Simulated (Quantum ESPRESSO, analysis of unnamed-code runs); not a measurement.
### Vibrations at H_F in LiF (Fm-3m) from displaced atoms (Quantum ESPRESSO)

The cell holds 64 atoms: 32 Li, 31 F and 1 H. Its edges and angles: a = 7.810 Å, b = 7.810 Å, c = 7.810 Å, α = 90.0°, β = 90.0°, γ = 90.0°. It derives from LiF. Nearest the centre at fractional (0.250, 0.500, 0.500): H31 at 0.00 Å, Li57 at 1.96 Å, Li12 at 1.96 Å, Li27 at 1.96 Å, Li19 at 1.96 Å, Li28 at 1.96 Å, Li25 at 1.96 Å, F62 at 2.76 Å.

| Item | Value |
| --- | --- |
| method | Quantum ESPRESSO plane-wave DFT, LDA-PW92, PseudoDojo 0.4.1 SR LDA standard potentials; relaxation of all atoms of a defect supercell at fixed charge in a uniform background (and 2 further levels or steps) |
| program | Quantum ESPRESSO 7.5 and analysis of the unnamed code runs 0.2.0 |
| settings of one run | cutoff 1142.88 eV, 165 bands, potential files H: H.upf, F: F.upf, Li: Li.upf, valence H: 1.0, F: 7.0, Li: 3.0 e, potential kinds H: nc, F: nc, Li: nc |
| cost | 43 runs, 15 min in all on 4 MPI ranks of Arm Neoverse V1, shared host (the runs of this entry) |
| notes | Limits: harmonic modes at zero temperature, one cell at the zone centre, and LDA-PW92’s own bond lengths, which move frequencies by a few per cent; hydrogen in a bridge or a short hydrogen bond is strongly anharmonic, and modes on the outer displaced atoms depend on the cut. |
| atoms displaced | 7 |
| highest modes | 1017 (3 modes), 523, 467 (3 modes), 439 (3 modes) cm⁻¹ |
| highest mode lies on | H31, share 0.99 |

The highest mode lies at 1017 cm⁻¹, with a share of 0.99 on H31. In the relaxed cell the nearest neighbours of H31 are Li19 at 1.96 Å, Li12 at 1.96 Å and Li25 at 1.96 Å.

[Hosts, paths, dates, database ids (printed as entryN), source tags and the programs' standing remarks are cut or masked in the printed files.]
